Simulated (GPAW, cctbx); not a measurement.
# Bonding in Li2GaHgBr6 as X-rays see it

Aim: compute the bonding part of the density of Li2GaHgBr6, find which reflections carry it, and see how it biases an ordinary refinement.

The cell comes from substitution in a known structure type and wasn't matched to any measured phase. All numbers below are calculated.

**1. Relax the structure**

The density hangs on the geometry, so cell and atoms are relaxed first, with the symmetry held. The cutoff is set higher than for the density because stress converges slowly with plane waves.

Settings: GPAW 26.7.0, PBE, 670 eV, 3×3×3 k-points, Fermi–Dirac width 0.05 eV, BFGS to 0.03 eV/Å.

```text
cell
1.0
     0.000000000    5.153000000    5.153000000
     5.153000000    0.000000000    5.153000000
     5.153000000    5.153000000    0.000000000
Hg Br Ga Li
1 6 1 2
Direct
0.500000000 0.500000000 0.500000000
0.780500000 0.780500000 0.219500000
0.780500000 0.219500000 0.780500000
0.219500000 0.780500000 0.219500000
0.219500000 0.780500000 0.780500000
0.219500000 0.219500000 0.780500000
0.780500000 0.219500000 0.219500000
0.000000000 0.000000000 0.000000000
0.250000000 0.250000000 0.250000000
0.750000000 0.750000000 0.750000000
```

```console
$ OMP_NUM_THREADS=1 mpirun -n 4 gpaw python run.py > gpaw.log
```

```text
BFGS:    0      -20.886217        4.387433
BFGS:    1      -22.385461        2.736469
BFGS:    2      -23.693594        0.996087
BFGS:    3      -23.905910        0.835565
...
BFGS:    8      -24.374557        0.370088
BFGS:    9      -24.421019        0.176077
BFGS:   10      -24.435197        0.020322
cell  7.7329 7.7329 7.7329  60.00 60.00 60.00
volume 326.968 A^3, largest force 0.019 eV/A, largest stress 0.07 GPa
```

The cell moved far, while the k-mesh and basis were chosen for the start, so the final shape may be somewhat biased.

After 10 steps the volume has changed by +19.5 % and the energy by -3.549 eV; the largest stress left is 0.07 GPa. It took 3.2 min on 4 cores of Intel(R) Xeon(R) Platinum 8488C (Sapphire Rapids) (shared host), peak memory 1.9 GiB.

Relaxed structure: Fm-3m (no. 225), a = 10.9359 Å, b = 10.9359 Å, c = 10.9359 Å, α = 90.00°, β = 90.00°, γ = 90.00°.

```csv
atom,mult.,x,y,z
Hg1,4,1/2,0,0
Br1,24,0,0,0.7604
Ga1,4,0,0,0
Li1,8,1/4,3/4,3/4
```

**2. Density and charge transfer**

X-rays see the whole electron density, so the PAW density is rebuilt with its core regions. Subtracting spherical free atoms from the same code cancels the cores and leaves the deformation density Δρ, the part due to bonding.

Settings: PBE, 550 eV, 3×3×3 k-points, Fermi–Dirac width 0.05 eV; primitive cell of 10 atoms.

```console
$ OMP_NUM_THREADS=1 mpirun -n 4 gpaw python run.py > gpaw.log
```

```text
|iter:   1|       0s |  -25.554759 | -0.53 |       |
|iter:   2|       1s |  -25.306828 | -2.05 | -1.16 |
|iter:   3|       2s |  -24.485047 | -1.08 | -1.20 |
...
|iter:  10|       9s |  -24.423274c| -6.19 | -4.82c|
|iter:  11|      10s |  -24.423275c| -6.81 | -5.35c|
|iter:  12|      11s |  -24.423275c| -7.47c| -5.87c|
```

```text
grid (84, 84, 84)  electrons 327.000  moved by bonding 1.791 e
deformation density beyond 0.5 A of the nuclei: max 0.073, min -0.065 e/A^3
atom        x       y       z   Voronoi charge  moment
Hg1    0.5000  0.5000  0.5000      0.332       0.00
Br2    0.7604  0.7604  0.2396     -0.240       0.00
Br3    0.7604  0.2396  0.7604     -0.240       0.00
Br4    0.2396  0.7604  0.2396     -0.240       0.00
Br5    0.2396  0.7604  0.7604     -0.240       0.00
Br6    0.2396  0.2396  0.7604     -0.240       0.00
Br7    0.7604  0.2396  0.2396     -0.240       0.00
Ga8    0.0000  0.0000  0.0000      0.220       0.00
Li9    0.2500  0.2500  0.2500      0.443       0.00
Li10   0.7500  0.7500  0.7500      0.443       0.00
mean inner potential of superposed free atoms 9.840 V
total magnetic moment 0.000 muB
```

Deformation density in a plane through the shortest contact of the Br atom at the origin, in 0.01 e/Å³ (clipped at ±99); x from -1.6 to 4.2 Å, y from 2.4 down to -2.4 Å:

```text
  2   1   0   0   0   0   0   1   3   3   .   .  -1   3   2   1
  1   0   0   0   0   0   0   0   1   1  -3  -6  -2   1   1   0
  0   0   0   1   1   1   0   0   0   2   3   4   3   1   0   0
  0   0   1   2   3   2   1   0   0   0   3   4   2   0   0   0
 -1   1   1   3   5   3   1   1   0  -3  -4  -4  -4  -2   0   1
 -1   1  -1  -2   .  -2  -1   4   1  -5  -3   .  -4  -3   2   3
 -1   1  -4   .   .   .  -3   5   2  -4   .   .   .  -3   4   4
 -1   1  -1  -2   .  -2  -1   4   1  -5  -3   .  -5  -3   2   3
 -1   1   1   3   5   3   1   1   0  -3  -4  -4  -4  -2   0   1
  0   0   1   2   3   2   1   0   0   0   3   4   2   0   0   0
  0   0   0   1   1   1   0   0   0   2   3   4   3   1   0   0
  1   0   0   0   0   0   0   0   1   1  -3  -6  -2   1   1   0
  2   1   0   0   0   0   0   1   3   3   .   .  -1   3   2   1
```

Atoms in or within 0.15 Å of the plane: Br (0.0, 0.0), Ga (2.6, 0.0) Å. Dots mark points within about 0.45 Å of a nucleus; large values next to them are atomic features.

Br gains most (-0.24 e) and Li loses most (+0.44 e), as electronegativity suggests. Such charges fall far short of formal ones, since overlapping free atoms already put density on their neighbours. Along the shortest contact from the Br atom at the map's origin, Br–Ga at 2.62 Å, Δρ is +0.05 e/Å³ at the midpoint and highest, +0.05, 1.18 Å from Br (points within 0.5 Å of a nucleus left out): little piles up between the atoms. At the midpoints of other shortest contacts it is +0.01 (Hg–Br, 2.85 Å) e/Å³. Point values carry grid noise of about 0.01 e/Å³. The run needed 12 iterations, 26 s.

**3. Structure factors**

The Fourier components of Δρ, added to those of the free atoms, give the static X-ray structure factors; the Mott–Bethe relation turns them into the Fourier components V of the potential that fast electrons feel.

```text
static structure factors of the conventional cell: F in electrons, V (Mott-Bethe) in volts
   h  k  l      d  |F| table  |F| free   |F| DFT   change   |V| free  |V| DFT  change %
   1  1  1  6.3138   139.633   139.596   139.007   -0.589     0.210    0.292     39.3
   0  2  0  5.4679   669.086   668.973   670.485    1.512     3.502    3.343     -4.5
   0  2  2  3.8664   177.258   177.210   173.694   -3.515     0.816    1.000     22.6
   1  3  1  3.2973   196.854   196.715   196.774    0.059     0.658    0.656     -0.3
   2  2  2  3.1569   329.534   329.814   331.932    2.118     2.899    2.825     -2.6
   0  4  0  2.7340  1071.166  1071.550  1071.988    0.438     5.944    5.933     -0.2
   1  3  3  2.5089   244.734   244.838   245.253    0.415     0.927    0.918     -1.0
   0  4  2  2.4453   570.695   570.708   570.819    0.111     2.560    2.558     -0.1
   2  4  2  2.2323   156.914   156.398   157.098    0.700     0.469    0.457     -2.6
   3  3  3  2.1046   287.865   288.076   288.606    0.530     1.113    1.105     -0.7
   1  5  1  2.1046    70.968    71.084    71.187    0.102     0.025    0.027      6.2
   0  4  4  1.9332   951.897   951.308   950.544   -0.765     4.422    4.432      0.2
   1  5  3  1.8485   121.551   121.710   122.003    0.294     0.247    0.244     -1.4
   2  4  4  1.8226   511.619   510.970   510.687   -0.283     2.007    2.010      0.2
```

The largest X-ray change is -3.52 e on 022, 2.0 % of |F|. For electrons V goes as (Z − F)/g², so a change of F counts against Z − F, which is small at low angle and wherever the atoms' terms cancel: |V| of 111 moves by +39.3 % (0.21 to 0.29 V) against -0.4 % in |F|. The tabulated Hartree–Fock atoms differ from the free DFT atoms by up to 0.65 e, so the choice of reference atom matters too.

**4. The functional ladder**

The same geometry is run with other functionals, to see whether the bonding signal is larger than the spread between approximations. Free atoms are LDA for LDA and PBE otherwise; meta-GGAs and hybrids keep PBE cores. Any other changed setting is in the row's label.

```csv
run,ΔF 022 (e),ΔF 222 (e),ΔF 020 (e),q(Br) (e),moved (e),time
PBE,-3.515,+2.118,+1.512,-0.240,1.791,26 s
LDA,-3.352,+1.767,+1.322,-0.224,1.662,23 s
r2SCAN,-3.760,+2.372,+1.594,-0.261,1.969,56 s
```

At the base's settings ΔF(022) spans -3.760 to -3.352 e, a spread of 12 % of the PBE value; over the three listed reflections the spread is at most 29 %, so the sign holds and the size hangs on the functional. Times are from shared hosts.

**5. What a spherical-atom refinement makes of it**

Routine crystallography fits spherical atoms. To see the bias, intensities are simulated from tabulated atoms plus the DFT change ΔF, so that bonding alone can misfit (21546 reflections of the full sphere, merged to the counts below, to 0.4 Å, 1.5 % proportional noise plus counting noise, assumed isotropic U as listed, Δρ smeared by the mean U) and refined with cctbx over different ranges.

```csv
range,data,R1,GooF,U Hg1 (true 0.0022),U Br1 (true 0.0031),U Ga1 (true 0.0032),U Li1 (true 0.0057),largest shift (Å),"Δρ max, min (e/Å³)"
all data,602,0.0030,1.05,0.0022,0.0031,0.0032,0.0058,0.0000,"0.40, -0.27"
"low resolution, d > 0.84",84,0.0028,1.25,0.0023,0.0032,0.0033,0.0052,0.0002,"0.09, -0.16"
"high order, d < 0.75",487,0.0031,1.02,0.0022,0.0031,0.0032,0.0059,0.0000,"0.33, -0.21"
"occupancies free, d > 0.7",137,0.0028,1.20,0.0022,0.0031,0.0032,0.0059,0.0001,"0.16, -0.15"
```

With all data GooF is 1.05, so at this noise the bonding hardly shows; the top residual peak lies 0.74 Å from Hg and 2.11 Å from Br. No U is off by more than 3 s.u. at low resolution. With Hg1 held at 1 and the scale free, the other occupancies refine to Br1 1.000(0.001), Ga1 1.000(0.002) and Li1 1.010(0.023), within three s.u. of full.

**6. Answer**

Bonding moves 1.79 e in the primitive cell of Li2GaHgBr6 and changes the structure factors of the conventional cell in the table above by at most 3.52 e (022, 2.0 %). The shortest bond, Br–Ga, has Δρ = +0.05 e/Å³ at its midpoint. At the base's settings ΔF(022) spans -3.760 to -3.352 e, a spread of 12 % of the PBE value; over the three listed reflections the spread is at most 29 %, so the sign holds and the size hangs on the functional. With all data GooF is 1.05, so at this noise the bonding hardly shows. Limits: static density, frozen cores, no spin–orbit coupling.

[Outputs are excerpts: Python notices, other lines and further rows are left out; steps that failed or that the build refused (PBEsol, TPSS) are not shown.]

[Logs are printed without paths, hosts, clocks, repeated set-up lines and the standing remarks that a program may print on its own settings, such as how far it seeks lower states.]
